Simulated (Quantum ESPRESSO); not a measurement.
# Changing the functional: rev-vdW-DF2, GBRV ultrasoft, PBE files against PBE, 14 surfaces

How far does the work function move when only the functional is swapped on fixed atoms, and is the shift the same for all surfaces?

**Method.** Quantum ESPRESSO 7.5 (pw.x, pp.x): slabs at the tabulated lattice constant, outer layers relaxed under PBE by the unnamed code (PAW) or by pw.x, 16 to 19 Å of vacuum, cold smearing of 0.02 Ry, SCF threshold 1e-7 Ry, k-spacings of 0.17 to 0.35 Å⁻¹ (2π included); slabs of magnetic metals were started with moments, and † marks those that keep one. The work function is the vacuum level of the electrostatic potential less the Fermi level. Covered slabs use open boundaries (ESM, bc1). The reference is PBE with GBRV ultrasoft files; atoms and mesh stay. The files were made under PBE and input_dft overrides the functional.

Results:

```
                                                 surface  PBE, GBRV (eV)  rev-vdW-DF2, GBRV ultrasoft, PBE files (eV)  shift (eV)  cutoff (Ry), new and old  CPU time, new over old
   Ca(111), 5 layers + C on fcc, sunk into the top layer            2.27                                         2.49       +0.22                    40, 40                     1.6
                        Li(100), 5 layers + Na on hollow            2.73                                         2.84       +0.11                    40, 40                     1.0
Ca(100), 5 layers + O on bridge, sunk into the top layer            2.86                                         2.97       +0.11                    40, 40                     1.2
                        Na(100), 5 layers + Ti on hollow            3.35                                         3.51       +0.16                    40, 40                     2.9
                                       Ag(110), 7 layers            4.15                                         4.44       +0.29                    40, 40                     1.1
                        Li(110), 5 layers + Ga on hollow            4.35                                         4.58       +0.23                    40, 40                     0.9
                          Re(0001), 4 layers + Co on top            4.45                                         4.72       +0.26                    40, 40                     1.2
                         Cu(100), 5 layers + P on bridge            4.75                                         4.93       +0.18                    40, 40                     1.1
                                       Pd(100), 7 layers            5.12                                         5.43       +0.30                    40, 40                     1.1
                            Rh(111), 5 layers + H on hcp            5.18                                         5.42       +0.24                    40, 40                     1.1
                                       Pd(111), 5 layers            5.26                                         5.57       +0.30                    40, 40                     1.7
                           Ba(100), 5 layers + Au on top            5.34                                         5.57       +0.22                    40, 40                     1.3
                     Mo(110), 5 layers + F on longbridge            6.17                                         6.42       +0.25                    40, 40                     0.9
                           Ti(0001), 4 layers + H on top            6.50                                         6.66       +0.17                    40, 40                     1.0
```

**Answer.** The shift runs from +0.11 eV (Li(100), 5 layers + Na on hollow) to +0.30 eV (Pd(100), 7 layers), with a median of +0.23 eV. It is not rigid: the spread is 0.20 eV. The new level costs 1.1 times the reference's CPU time in the median.

What the numbers leave out: Rows were grouped by their PBE work function; over all 15 surfaces run at this level the shift spans +0.11 to +0.30 eV. Levels carry 0.01 to 0.02 eV of SCF slack. CPU times come from shared hosts of several kinds and are rough.

Wall times in the study that this comes from, which may hold more runs than are used here, on shared hosts:

| program | run | level | formula | atoms | k-mesh | cutoff | hardware | runs | wall time |
| --- | --- | --- | --- | --- | --- | --- | --- | --- | --- |
| Quantum ESPRESSO's pw.x | SCF | PBE | Ca5C; Li5Ga; Cu5P | 6 | 6×6×1 to 10×10×1 | 40 Ry | 4 MPI ranks of Arm Neoverse V2 | 6 | 97 s to 6.6 min each |
| Quantum ESPRESSO's pp.x | post-processing | PBE | Ca5C; Li5Ga; Cu5P | 6 | – | – | 4 MPI ranks of Arm Neoverse V2 | 3 | 0.89 to 1 s each |
| Quantum ESPRESSO's pw.x | SCF | rev-vdW-DF2 | Ca5C; Li5Ga; Cu5P | 6 | 6×6×1 to 10×10×1 | 40 Ry | 4 MPI ranks of Arm Neoverse V2 | 3 | 2.6 to 4.7 min each |
| Quantum ESPRESSO's pw.x | SCF | PBE | NaLi5 | 6 | 8×8×1 | 40 Ry | 2 MPI ranks of Arm Neoverse V2 | 2 | 3.9 to 8.3 min each |
| Quantum ESPRESSO's pp.x | post-processing | PBE | NaLi5 | 6 | – | – | 2 MPI ranks of Arm Neoverse V2 | 1 | 0.96 s |
| Quantum ESPRESSO's pw.x | SCF | rev-vdW-DF2 | NaLi5 | 6 | 8×8×1 | 40 Ry | 2 MPI ranks of Arm Neoverse V2 | 1 | 4 min |
| Quantum ESPRESSO's pw.x | SCF | PBE | various | 5 to 6 | 8×8×1 to 12×12×1 | 40 Ry | 4 MPI ranks of Arm Neoverse V1 | 7 | 35 s to 5.5 min each |
| Quantum ESPRESSO's pp.x | post-processing | PBE | various | 5 to 6 | – | – | 4 MPI ranks of Arm Neoverse V1 | 4 | 0.82 to 1.2 s each |
| Quantum ESPRESSO's pw.x | SCF | rev-vdW-DF2 | various | 5 to 6 | 8×8×1 to 12×12×1 | 40 Ry | 4 MPI ranks of Arm Neoverse V1 | 4 | 58 s to 6.8 min each |
| Quantum ESPRESSO's pw.x | SCF | PBE | Na5Ti; CoRe4; Ba5Au | 5 to 6 | 6×6×1 to 12×12×1 | 40 Ry | 4 MPI ranks of Intel Xeon Platinum 8259CL at 2.50GHz (Skylake/Cascade Lake) | 6 | 95 s to 10 min each |
| Quantum ESPRESSO's pp.x | post-processing | PBE | Na5Ti; CoRe4; Ba5Au | 5 to 6 | – | – | 4 MPI ranks of Intel Xeon Platinum 8259CL at 2.50GHz (Skylake/Cascade Lake) | 3 | 1.7 to 2.9 s each |
| Quantum ESPRESSO's pw.x | SCF | rev-vdW-DF2 | Na5Ti; CoRe4; Ba5Au | 5 to 6 | 6×6×1 to 12×12×1 | 40 Ry | 4 MPI ranks of Intel Xeon Platinum 8259CL at 2.50GHz (Skylake/Cascade Lake) | 3 | 1.9 to 8 min each |
| Quantum ESPRESSO's pw.x | SCF | PBE | Ag | 7 | 8×8×1 | 40 Ry | 4 MPI ranks of Arm Neoverse N1 | 1 | 3.8 min |
| Quantum ESPRESSO's pp.x | post-processing | PBE | Ag | 7 | – | – | 4 MPI ranks of Arm Neoverse N1 | 1 | 1.1 s |
| Quantum ESPRESSO's pw.x | SCF | rev-vdW-DF2 | Ag | 7 | 8×8×1 | 40 Ry | 4 MPI ranks of Arm Neoverse N1 | 1 | 4.1 min |
| Quantum ESPRESSO's pp.x | post-processing | rev-vdW-DF2 | Ag | 7 | – | – | 4 MPI ranks of Arm Neoverse N1 | 1 | 31 s |
| Quantum ESPRESSO's pw.x | SCF | PBE | Pd | 7 | 10×10×1 | 40 Ry | 8 MPI ranks of Arm Neoverse V2 | 1 | 41 s |
| Quantum ESPRESSO's pp.x | post-processing | PBE | Pd | 7 | – | – | 8 MPI ranks of Arm Neoverse V2 | 1 | 0.73 s |
| Quantum ESPRESSO's pw.x | SCF | rev-vdW-DF2 | Pd | 7 | 10×10×1 | 40 Ry | 8 MPI ranks of Arm Neoverse V2 | 1 | 45 s |
| Quantum ESPRESSO's pp.x | post-processing | rev-vdW-DF2 | Pd | 7 | – | – | 8 MPI ranks of Arm Neoverse V2 | 1 | 8 s |
| Quantum ESPRESSO's pp.x | post-processing | rev-vdW-DF2 | Pd | 5 | – | – | 4 MPI ranks of Arm Neoverse V1 | 1 | 15 s |
| Quantum ESPRESSO's pw.x | SCF | PBE | Ti4H | 5 | 12×12×1 | 40 Ry | 4 MPI ranks of AMD EPYC 9R14 (Zen 4) | 2 | 81 to 100 s each |
| Quantum ESPRESSO's pp.x | post-processing | PBE | Ti4H | 5 | – | – | 4 MPI ranks of AMD EPYC 9R14 (Zen 4) | 1 | 1.2 s |
| Quantum ESPRESSO's pw.x | SCF | rev-vdW-DF2 | Ti4H | 5 | 12×12×1 | 40 Ry | 4 MPI ranks of AMD EPYC 9R14 (Zen 4) | 1 | 77 s |

Each time is that of one step. Some steps read the files of earlier runs, which need not all be listed here.

[Logs are printed without paths, hosts, clocks, repeated set-up lines and the standing remarks that a program may print on its own settings, such as how far it seeks lower states.]
